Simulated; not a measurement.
# Simulated STM of Pt(110)-(1x2)-Sb, longbridge site, part 2 of 3

What would an STM show on Pt(110)-(1x2)-Sb, longbridge site at several biases?

Plane-wave DFT, r2SCAN, built-in PAW (the session's first sound run).

So far, work function, upper face (eV): step 2 (relaxing the slab) 4.46.

### Step 3. Band densities for the images

This step: plane-wave DFT, r2SCAN, built-in PAW; Tersoff-Hamann images.

In the Tersoff-Hamann model the current follows the density of the states between the Fermi level and the bias, at the tip's place. That density is a faint tail, so the mesh is dense, empty bands are added and converged tightly, and narrow windows give the spectrum.

The input, input.yaml:

```yaml
crystal:
  lattice:
    - [7.84, 0.0, 0.0]
    - [0.0, 2.7718585823, 0.0]
    - [0.0, 0.0, 24.5495586338]
  atoms:
    - { symbol: Pt, position: [0.0, 0.0, 0.346238404] }
    - { symbol: Pt, position: [0.5, 0.0, 0.346238404] }
    - { symbol: Pt, position: [0.25, 0.5, 0.4026927506] }
    - { symbol: Pt, position: [0.75, 0.5, 0.4026927506] }
    - { symbol: Pt, position: [-0.0057491718, 0.0, 0.4604540149] }
    - { symbol: Pt, position: [0.5057491718, 0.0, 0.4604540149] }
    - { symbol: Pt, position: [0.25, 0.5, 0.5157202796] }
    - { symbol: Pt, position: [0.75, 0.5, 0.5253161262] }
    - { symbol: Pt, position: [0.0092349701, 0.0, 0.5740650544] }
    - { symbol: Pt, position: [0.4907650299, 0.0, 0.5740650544] }
    - { symbol: Sb, position: [0.25, 0.0, 0.6461191025] }
kpoints:
  mp_grid: { grid: [8, 22, 1] }
hamiltonian:
  xc: r2scan
scf:
  occupations: { method: fermi_dirac, width: 0.05 }
  convergence: { dr2_threshold: 1.0e-09 }
  n_extra_bands: 23
efield:
  axis: 3
  dipole_correction: true
  ramp_position: 0.97
  ramp_width: 0.06
output:
  band_densities:
    - { e_range: [-0.1, 0] }
    - { e_range: [-0.5, 0] }
    - { e_range: [-1.0, 0] }
    - { e_range: [0, 0.1] }
    - { e_range: [0, 0.5] }
    - { e_range: [0, 1.0] }
    - { e_range: [-2.0, -1.8] }
    - { e_range: [-1.8, -1.6] }
    - { e_range: [-1.6, -1.4] }
    - { e_range: [-1.4, -1.2] }
    - { e_range: [-1.2, -1.0] }
    - { e_range: [-1.0, -0.8] }
    - { e_range: [-0.8, -0.6] }
    - { e_range: [-0.6, -0.4] }
    - { e_range: [-0.4, -0.2] }
    - { e_range: [-0.2, 0.0] }
    - { e_range: [0.0, 0.2] }
    - { e_range: [0.2, 0.4] }
    - { e_range: [0.4, 0.6] }
    - { e_range: [0.6, 0.8] }
    - { e_range: [0.8, 1.0] }
    - { e_range: [1.0, 1.2] }
    - { e_range: [1.2, 1.4] }
    - { e_range: [1.4, 1.6] }
    - { e_range: [1.6, 1.8] }
    - { e_range: [1.8, 2.0] }
  band_residual_tolerance: 0.0001
  dos: { projected: true, e_range: [-5, 4] }
  write_potential: true
  write_density: true
  volumetric_format: npy
```

Started as:

```bash
> dft run input.yaml --threads 4 --pin off --max-ram 12288MiB --backend cpu --events-out ev --progress --plain --runs-dir out
```

Numbers of over 12 decimals in the logs are rounded to 6 here.

Output:

```text
[...]
Crystal: 11 atoms, lattice volume = 533.496 Å³
Basis set: ecut = 500 eV, 13427 PW (Γ), exchange–correlation on 240×96×720 points (64 copies of the dense FFT grid, shifted against one another)
Bands: 121, of which v1, the nominal top of the filled ones, is band 98 counted from 1 (97 counted from 0)
Symmetry: 4 space group operations
[...]
k-points: 60 of 176
[...]
SCF iter   1: F=—  HF=-131863.032971 eV  |F-HF|=—  |Δ(HF+E_count)|=         —  Δρ=1.35e-2  dr2=7.54e0  dr2_τ=1.84e-1  ethr=1.77e-3  p=0.066 e·Å  D=2.25e-2 V/Å  ΔV_dip=-0.55 eV  dr2_dipole=2.56e0  V_vac-E_F(+/−)=4.85/5.40 eV  ⟨swp⟩=7.9  Hψ=31323  notcnv=0  defer=422
[...]
SCF iter  18: F=-131862.964790 eV  HF=-131862.964790 eV  |F-HF|=5.53e-10  |Δ(HF+E_count)|=  2.62e-10  Δρ=9.81e-8  dr2=4.22e-10  dr2_τ=6.39e-12  ethr=1.00e-12  p=0.109 e·Å  D=3.68e-2 V/Å  ΔV_dip=-0.90 eV  dr2_dipole=9.45e-11  V_vac-E_F(+/−)=4.50/5.41 eV  ⟨swp⟩=8.9  Hψ=21177  notcnv=0
SCF 1 converged in 18 iterations: F = -131862.964790 eV  dr2 = 4.22e-10
[...]
SCF converged after 18 iterations
[...]
Free energy (F): -131862.964790 eV
[...]
Internal energy: -131862.827993 eV  (E = F + TS)
E sigma→0 (E₀):  -131862.896391 eV
Entropy (-TS):   -0.136797 eV (-12.436 meV/atom)
Fermi energy:    3.714524 eV
Dipole field:    D = 0.036833 V/Å  (p = 0.108595 e·Å, saw-weighted, corrected)
Work function:   Φ+ = 4.5036 eV   Φ− = 5.4079 eV
[...]
--- Band table (eV; the first three rows and the last of 60) ---
  k-point 0: bands = [... 94 lower, 3.3939, 3.4245, 3.4811, 3.5680, 3.6031, 3.6249, 3.7461, 3.7510, ... 19 higher]
  k-point 1: bands = [... 94 lower, 3.2315, 3.3973, 3.4136, 3.4970, 3.5259, 3.6780, 3.7631, 3.9618, ... 19 higher]
  k-point 2: bands = [... 94 lower, 3.1494, 3.1926, 3.3190, 3.3403, 3.5880, 3.6769, 3.8501, 3.9638, ... 19 higher]
  k-point 59: bands = [... 94 lower, 3.9615, 3.9814, 3.9836, 5.5586, 5.6651, 5.7270, 5.8021, 6.2085, ... 19 higher]
--- Band densities, each state counted as filled ---
  window                                       electrons  max residual (eV)  cut levels
  e_range: [-0.1, 0]                            1.670455             2.5e-6           0
  e_range: [-0.5, 0]                            8.568182             2.5e-6           0
  e_range: [-1, 0]                             17.113636             2.6e-6           0
  e_range: [0, 0.1]                             1.647727             4.4e-6           0
  e_range: [0, 0.5]                             5.750000             9.2e-6           0
  e_range: [0, 1]                               7.784091             4.9e-5           0
  e_range: [-2, -1.8]                           3.136364             2.5e-6           0
  e_range: [-1.8, -1.6]                         3.193182             2.6e-6           0
  e_range: [-1.6, -1.4]                         2.931818             2.6e-6           0
  e_range: [-1.4, -1.2]                         3.488636             2.6e-6           0
  e_range: [-1.2, -1]                           2.727273             2.6e-6           0
  e_range: [-1, -0.8]                           3.170455             2.3e-6           0
  e_range: [-0.8, -0.6]                         3.250000             2.6e-6           0
  e_range: [-0.6, -0.4]                         4.045455             2.3e-6           0
  e_range: [-0.4, -0.2]                         3.306818             2.1e-6           0
  e_range: [-0.2, 0]                            3.340909             2.5e-6           0
  e_range: [0, 0.2]                             3.397727             6.4e-6           0
  e_range: [0.2, 0.4]                           2.045455             9.2e-6           0
  e_range: [0.4, 0.6]                           0.784091             4.0e-5           0
  e_range: [0.6, 0.8]                           0.761364             4.8e-5           0
  e_range: [0.8, 1]                             0.795455             4.9e-5           0
  e_range: [1, 1.2]                             0.704545             3.7e-5           0
  e_range: [1.2, 1.4]                           0.965909             2.3e-5           0
  e_range: [1.4, 1.6]                           0.647727             2.0e-5           0
  e_range: [1.6, 1.8]                           0.897727             1.5e-5           0
  e_range: [1.8, 2]                             0.636364             2.5e-5           0
```

Run time: 8.5 min. Hardware: 4 threads of Arm Neoverse V1, shared host; peak memory 6 GiB.

The column dr2 measures how far the density is from self-consistency, as an energy; F and HF (Harris–Foulkes) agree once it is small.

This step gave:

- energy at zero smearing: -131862.8964 eV
- work function, upper face: 4.504 eV
- work function, lower face: 5.408 eV
- dipole along the normal: 0.1086 e·Å
- decay constant at -0.1 V: 1.256 Å⁻¹
- decay constant at -0.5 V: 1.254 Å⁻¹
- decay constant at -1 V: 1.266 Å⁻¹
- decay constant at +0.1 V: 1.273 Å⁻¹
- decay constant at +0.5 V: 1.228 Å⁻¹
- decay constant at +1 V: 1.185 Å⁻¹
- step between the vacuum levels: -0.9042 eV

Tip height over the top atom over a1 and a2. Constant current at the density 9.126e-06 e/Å^3, sample bias +1 V.

Ten even steps from '0' (2.86 Å) to '9' (4.35 Å):
```
778999999999987765432000023456
778999999999987765431000013456
778999999999987765431000013456
778899999999887765431000013456
778899999999887765431000013456
778899999999887765431000013456
778899999999887765431000013456
678899999999887665421000012456
678899999999887665421000012456
678889999998887665421000012456
678889999998887665421000012456
678889999998887665421000012456
678889999998887665421000012456
678889999998887665421000012456
678899999999887665421000012456
678899999999887665421000012456
778899999999887765431000013456
778899999999887765431000013456
778899999999887765431000013456
778899999999887765431000013456
778999999999987765431000013456
778999999999987765431000013456
778999999999987765432000023456
778999999999987765432000023456
```
Columns: a1 from 0 to 0.967; rows upwards: a2 from 0 to 0.958.

Tip height over the top atom over a1 and a2. Constant current at the density 1.016e-06 e/Å^3, sample bias -0.1 V.

Values in Å, 12 rows by 16 columns, each cell a mean:
```
3.88 4.13 4.29 4.38 4.40 4.35 4.23 4.03 3.72 3.33 2.95 2.76 2.73 2.83 3.11 3.52
3.87 4.12 4.28 4.37 4.39 4.34 4.22 4.02 3.71 3.32 2.94 2.75 2.72 2.82 3.10 3.51
3.86 4.11 4.27 4.36 4.38 4.33 4.21 4.01 3.70 3.30 2.93 2.75 2.71 2.81 3.08 3.49
3.84 4.10 4.26 4.35 4.37 4.32 4.19 3.99 3.68 3.28 2.91 2.73 2.70 2.79 3.06 3.47
3.83 4.08 4.25 4.34 4.36 4.31 4.18 3.98 3.66 3.26 2.90 2.73 2.70 2.78 3.05 3.46
3.82 4.08 4.24 4.33 4.35 4.30 4.18 3.97 3.66 3.26 2.89 2.72 2.69 2.78 3.04 3.45
3.83 4.08 4.25 4.34 4.35 4.30 4.18 3.98 3.66 3.26 2.90 2.72 2.69 2.78 3.04 3.45
3.84 4.09 4.25 4.34 4.36 4.31 4.19 3.99 3.67 3.27 2.91 2.73 2.70 2.79 3.06 3.47
3.85 4.10 4.27 4.35 4.37 4.32 4.20 4.00 3.69 3.29 2.92 2.74 2.71 2.80 3.07 3.48
3.87 4.12 4.28 4.37 4.38 4.33 4.21 4.01 3.70 3.31 2.94 2.75 2.72 2.81 3.09 3.50
3.88 4.13 4.29 4.37 4.39 4.34 4.22 4.02 3.72 3.32 2.95 2.76 2.73 2.82 3.11 3.52
3.88 4.13 4.29 4.38 4.40 4.35 4.23 4.03 3.72 3.33 2.96 2.76 2.73 2.83 3.11 3.52
```
Columns: a1 from 0 to 0.967; rows upwards: a2 from 0 to 0.958.

Tip height over the top atom over a1 and a2. Constant current at the density 3.501e-06 e/Å^3, sample bias -0.5 V.

Ten even steps from '0' (2.70 Å) to '9' (4.41 Å):
```
678899999999887654210000001245
678899999999887654210000001245
678899999999887654210000001245
678899999999887654210000001245
678899999999887653210000001235
678899999999887653210000001235
677899999999877653210000001235
677899999999877653210000001235
677899999999877643210000001234
677889999998877643210000001234
677889999998877643210000001234
677889999998877643210000001234
677889999998877643210000001234
677889999998877643210000001234
677899999999877643210000001234
677899999999877653210000001235
677899999999877653210000001235
678899999999887653210000001235
678899999999887653210000001235
678899999999887654210000001245
678899999999887654210000001245
678899999999887654210000001245
678899999999887654210000001245
678899999999887654210000001245
```
Columns: a1 from 0 to 0.967; rows upwards: a2 from 0 to 0.958.

Tip height over the top atom over a1 and a2. Constant current at the density 6.127e-06 e/Å^3, sample bias -1 V.

Ten even steps from '0' (2.77 Å) to '9' (4.39 Å):
```
678899999999887654321000012345
678899999999887654321000012345
678899999999887654321000012345
678899999999887654321000012345
678899999999887654311000011345
678899999999887654311000011345
677899999999877654210000001245
677899999999877654210000001245
677899999999877653210000001235
677889999998877653210000001235
677889999998877653210000001235
677889999998877653210000001235
677889999998877653210000001235
677889999998877653210000001235
677899999999877653210000001235
677899999999877654210000001245
677899999999877654210000001245
678899999999887654311000011345
678899999999887654311000011345
678899999999887654321000012345
678899999999887654321000012345
678899999999887654321000012345
678899999999887654321000012345
678899999999887654321000012345
```
Columns: a1 from 0 to 0.967; rows upwards: a2 from 0 to 0.958.

Density over a1 and a2. Constant height 4 Å over the top atom, sample bias -1 V.

Ten even steps from '_' (0.04 × 1e-5 e/Å³) to '@' (1.78 × 1e-5 e/Å³):
```
::--==++##%%@@@@@@@@%%##++==--::..________________________..
::--==++##%%@@@@@@@@%%##++==--::..________________________..
::--==++**%%@@@@@@@@%%**++==--::..________________________..
::--==++**%%@@@@@@@@%%**++==--::..________________________..
::::==++**##%%@@@@%%##**++==::::..________________________..
::::--++**##%%@@@@%%##**++--::::..________________________..
..::--++**##%%%%%%%%##**++--::....________________________..
..::--==**##%%%%%%%%##**==--::....________________________..
..::--==**##%%%%%%%%##**==--::....________________________..
..::--==++####%%%%####++==--::....________________________..
..::--==++####%%%%####++==--::....________________________..
..::--==++**##%%%%##**++==--::....________________________..
..::--==++####%%%%####++==--::....________________________..
..::--==++####%%%%####++==--::....________________________..
..::--==**##%%%%%%%%##**==--::....________________________..
..::--==**##%%%%%%%%##**==--::....________________________..
..::--++**##%%%%%%%%##**++--::....________________________..
::::--++**##%%@@@@%%##**++--::::..________________________..
::::==++**##%%@@@@%%##**++==::::..________________________..
::--==++**%%@@@@@@@@%%**++==--::..________________________..
::--==++**%%@@@@@@@@%%**++==--::..________________________..
::--==++##%%@@@@@@@@%%##++==--::..________________________..
::--==++##%%@@@@@@@@%%##++==--::..________________________..
::--==++##%%@@@@@@@@%%##++==--::..________________________..
```
Columns: a1 from 0 to 0.967; rows upwards: a2 from 0 to 0.958.

The local density of states 4 A over the top atom by energy, zero at the Fermi level; values in e/(Å³ eV):

```csv
energy (eV),mean over the cell,over Sb (atom 11),over Pt (atom 9)
-1.90,6.8e-6,1.9e-5,4.4e-6
-1.70,4.6e-6,1.4e-5,2.8e-6
-1.50,4.4e-6,1.3e-5,2.7e-6
-1.30,6.6e-6,2.0e-5,4.0e-6
-1.10,2.6e-6,9.7e-6,2.0e-6
-0.90,5.6e-6,1.6e-5,4.0e-6
-0.70,4.5e-6,1.3e-5,3.2e-6
-0.50,4.3e-6,1.1e-5,3.7e-6
-0.30,6.0e-6,1.9e-5,3.8e-6
-0.10,1.0e-5,3.1e-5,6.3e-6
-0.05,1.0e-5,3.0e-5,6.6e-6
0.05,4.6e-6,1.3e-5,3.9e-6
0.10,6.1e-6,1.6e-5,5.1e-6
0.30,7.3e-6,1.9e-5,6.4e-6
0.50,9.2e-6,2.3e-5,8.2e-6
0.70,9.5e-6,2.5e-5,7.9e-6
0.90,1.4e-5,3.1e-5,1.3e-5
1.10,1.6e-5,4.1e-5,1.5e-5
1.30,3.2e-5,8.4e-5,2.7e-5
1.50,4.2e-5,1.1e-4,3.2e-5
1.70,4.0e-5,1.0e-4,3.0e-5
1.90,4.3e-5,1.1e-4,3.3e-5
```

States from 0 to 0.1 eV. Planar mean of the window's density against height over the top atom:

```csv
height over the top atom (Å),planar mean of the window's density (e/Å³)
1.50,2.6e-4
1.75,1.5e-4
2.00,7.9e-5
2.25,4.2e-5
2.50,2.2e-5
2.75,1.2e-5
3.00,6.0e-6
3.25,3.2e-6
3.50,1.7e-6
3.75,8.7e-7
4.00,4.6e-7
4.25,2.4e-7
4.50,1.3e-7
4.75,7.0e-8
5.00,3.7e-8
5.25,2.0e-8
5.50,1.1e-8
5.75,5.9e-9
6.00,3.2e-9
6.25,1.7e-9
6.50,9.5e-10
6.75,5.2e-10
7.00,2.9e-10
```

Projected DOS per atom over height of the atomic layer and energy from the Fermi level. Layers: Pt2 Pt2 Pt2 Pt2 Pt2 Sb from below.

Values in states/eV, 22 rows by 6 columns, each cell a mean:
```
0.13 0.16 0.15 0.16 0.19 0.31
0.21 0.19 0.19 0.20 0.21 0.36
0.26 0.23 0.19 0.21 0.22 0.34
0.26 0.22 0.21 0.19 0.23 0.49
0.20 0.24 0.17 0.22 0.22 0.47
0.31 0.29 0.22 0.27 0.27 0.49
0.28 0.26 0.26 0.25 0.30 0.72
0.31 0.26 0.28 0.28 0.32 0.57
0.46 0.49 0.50 0.49 0.45 0.47
1.90 1.69 1.59 1.37 1.00 0.51
2.57 1.58 1.50 1.45 1.37 0.40
2.41 1.55 1.01 1.61 1.54 0.44
1.96 1.26 1.13 1.53 1.47 0.41
1.85 1.29 1.37 1.45 1.45 0.44
2.17 1.15 1.41 1.30 1.60 0.63
1.95 1.04 1.35 1.12 1.85 0.65
1.73 1.30 1.29 1.53 1.74 0.59
2.04 1.74 2.02 1.70 2.13 0.52
1.42 1.48 1.50 1.40 1.75 0.63
1.25 1.77 1.39 1.41 1.79 0.54
1.43 2.05 1.37 1.66 1.70 0.48
0.62 1.28 0.91 1.09 1.28 0.51
```
Columns: height of the atomic layer (Å) from 8.5 to 15.9 (not evenly spaced); rows upwards: energy from the Fermi level (eV) from -4.97 to 3.92.

Band density in the ca plane at fractional y = 0.000, with atoms of Pt and Sb within 0.2 Å of it.

Ten steps, logarithmic in the rise over the least value, from '0' (0.000 Å⁻³) to '9' (0.074 Å⁻³), each cell a mean:
```
35899986258988852366776531000000000000000000
24688874136867631245665421000000000000000000
23456541113444321123443210000000000000000000
12233211211122111211222110000000000000000000
01121112321001112211111100000000000000000000
01121112321001112211111100000000000000000000
12333211211122111211222110000000000000000000
23456641113445321123443211000000000000000000
24688874137867631245665421000000000000000000
35899996258988852366776531000000000000000000
35899997248999962488876431100000000000000000
24789985236878751478765322110000000000000000
23577753113555420256542322221100000000000000
12344421111122111113323322332110000000000000
01222112221101112101233223343210000000000000
01111112321101122210133244343210000000000000
01222112221101112101233223343210000000000000
12344421111222111123323322332110000000000000
23577753113555530256543322221100000000000000
35789986236878851478765322110000000000000000
35899997248999962488876431100000000000000000
```
Columns run along c (16.0 Å, from fractional 0.28 to 0.94 of the cell), rows up along a (7.8 Å). Atoms in or near the plane, at fractional coordinates: Pt at (0.35, 0.00), Pt at (0.35, 0.50), Pt at (0.46, 0.99), Pt at (0.46, 0.51), Pt at (0.57, 0.01), Pt at (0.57, 0.49), Sb at (0.65, 0.25).

Band density in the ca plane at fractional y = 0.000, with atoms of Pt and Sb within 0.2 Å of it.

Ten steps, logarithmic in the rise over the least value, from '0' (0.00 Å⁻³) to '9' (0.51 Å⁻³), each cell a mean:
```
35799996248888752366876421000000000000000000
24678864125787531135765321000000000000000000
13456531012455311113443210000000000000000000
11233211111122111111121100000000000000000000
01111112211000112211010000000000000000000000
01111112211000112211011000000000000000000000
11233211111122111111121100000000000000000000
13456531012455311113443210000000000000000000
24678874135787531135765321000000000000000000
35899996248888852366876421000000000000000000
35899997248989852488876421000000000000000000
24788985235787641478765321110000000000000000
23567753013565320256642222211000000000000000
12334321111222110023322212222100000000000000
01121111211000111101122122232100000000000000
00111112221000112100112123233100000000000000
01122111211000111101122122232100000000000000
12344321111232110023322212222100000000000000
23567753013565320256642222211000000000000000
24788985235787641478765321100000000000000000
35899997248989852488876421000000000000000000
```
Columns run along c (16.0 Å, from fractional 0.28 to 0.94 of the cell), rows up along a (7.8 Å). Atoms in or near the plane, at fractional coordinates: Pt at (0.35, 0.00), Pt at (0.35, 0.50), Pt at (0.46, 0.99), Pt at (0.46, 0.51), Pt at (0.57, 0.01), Pt at (0.57, 0.49), Sb at (0.65, 0.25).

Band density in the ca plane at fractional y = 0.000, with atoms of Pt and Sb within 0.2 Å of it.

Values in units of 1e-1 Å⁻³, 11 rows by 16 columns, each cell a mean:
```
1.0 6.2 4.2 0.9 3.9 1.2 0.6 3.5 1.1 0.1 0.0 0.0 0.0 0.0 0.0 0.0
0.3 1.0 0.3 0.1 0.7 0.2 0.1 0.5 0.3 0.0 0.0 0.0 0.0 0.0 0.0 0.0
0.1 0.1 0.1 0.1 0.0 0.1 0.2 0.1 0.0 0.0 0.0 0.0 0.0 0.0 0.0 0.0
0.2 0.5 0.2 0.1 0.4 0.1 0.1 0.3 0.2 0.0 0.0 0.0 0.0 0.0 0.0 0.0
0.8 4.9 3.0 0.6 3.1 0.9 0.4 2.8 0.9 0.1 0.0 0.0 0.0 0.0 0.0 0.0
1.3 7.9 5.7 1.2 4.6 2.1 2.1 4.3 1.1 0.1 0.0 0.0 0.0 0.0 0.0 0.0
0.6 3.2 1.7 0.2 1.7 0.4 1.1 1.9 0.3 0.2 0.1 0.0 0.0 0.0 0.0 0.0
0.1 0.2 0.1 0.1 0.1 0.1 0.1 0.2 0.2 0.3 0.2 0.0 0.0 0.0 0.0 0.0
0.1 0.1 0.1 0.2 0.1 0.1 0.1 0.1 0.2 0.3 0.2 0.0 0.0 0.0 0.0 0.0
0.4 2.0 0.9 0.1 1.0 0.2 0.7 1.3 0.3 0.2 0.1 0.0 0.0 0.0 0.0 0.0
1.3 7.5 5.1 1.0 4.3 1.8 2.4 4.0 0.9 0.1 0.0 0.0 0.0 0.0 0.0 0.0
```
Columns run along c (16.0 Å, from fractional 0.28 to 0.94 of the cell), rows up along a (7.8 Å). Atoms in or near the plane, at fractional coordinates: Pt at (0.35, 0.00), Pt at (0.35, 0.50), Pt at (0.46, 0.99), Pt at (0.46, 0.51), Pt at (0.57, 0.01), Pt at (0.57, 0.49), Sb at (0.65, 0.25).

By hand: a state at energy E under a flat barrier decays with κ = 0.512 √(barrier in eV) Å⁻¹. For the window at +0.1 V the mean barrier is 4.50 − (+0.05) = 4.45 eV, so κ = 1.08 Å⁻¹ for states at the zone centre; the fit gives 1.27 Å⁻¹. It is larger, as for states with momentum along the surface, which decay faster.

Over the biases and setpoints the corrugation runs from 1.3 to 1.7 Å.

(Continued in part 3 of 3.)

[Logs are printed without paths, hosts, clocks, repeated set-up lines and the standing remarks that a program may print on its own settings, such as how far it seeks lower states.]

[Hosts, paths, dates, database ids (printed as entryN), source tags and the programs' standing remarks are cut or masked in the printed files.]
